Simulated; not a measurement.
**A hypothetical structure for Tl3Cd2Bi**

It takes space group P6/mmm (No. 191, hexagonal). Conventional cell: a = 6.316 Å, b = 6.316 Å, c = 5.528 Å, α = 90.00°, β = 90.00°, γ = 120.00°. Nearest to Bi lie 6 Cd at 3.65 Å. Tl has 4 Tl at 3.16 Å and 4 Cd at 3.31 Å nearest. Nearest to Cd lie 6 Tl at 3.31 Å and 3 Cd at 3.65 Å and 3 Bi at 3.65 Å. Farther neighbours are not listed.

```xyz
6
Lattice="6.3164 0.0000 0.0000 -3.1582 5.4702 0.0000 0.0000 0.0000 5.5275" Properties=species:S:1:pos:R:3 pbc="T T T"
Bi    0.0000    0.0000    0.0000
Tl    3.1582    0.0000    2.7638
Tl    1.5791    2.7351    2.7638
Tl   -1.5791    2.7351    2.7638
Cd    3.1582    1.8234    0.0000
Cd    0.0000    3.6468    0.0000
```

| Item | Value |
| --- | --- |
| method | DFT, PBE, plane-wave PAW, files of the set soft_1, scalar-relativistic, no spin, cell and ions relaxed at zero pressure; PAW set soft_1 (and 1 further level or step) |
| program | unnamed code |
| settings of one run | cutoff 420 eV, 5×5×6 k-mesh, Fermi-Dirac occupations, smearing width 0.05 eV, PAW set soft 1 |
| cost | 2 runs, 44 s in all on 4 threads of Arm Neoverse V1, shared host (the runs of this entry) |
| notes | Bands cross the Fermi level, so it is a metal or semimetal at this level. Spin-orbit coupling is left out, which can matter for elements this heavy. |
| space group, relaxed | P6/mmm |
| conventional cell | a = 6.316, b = 6.316, c = 5.528 Å; α = 90.0°, β = 90.0°, γ = 120.0° |
| volume per atom | 31.83 Å³ (guess 26.97) |

Tl3Cd2Bi relaxes to P6/mmm with a = 6.316, b = 6.316 and c = 5.528 Å. The guessed volume was 15 % too small.

[Logs are printed without paths, hosts, clocks, repeated set-up lines and the standing remarks that a program may print on its own settings, such as how far it seeks lower states.]

[Hosts, paths, dates, database ids (printed as entryN), source tags and the programs' standing remarks are cut or masked in the printed files.]
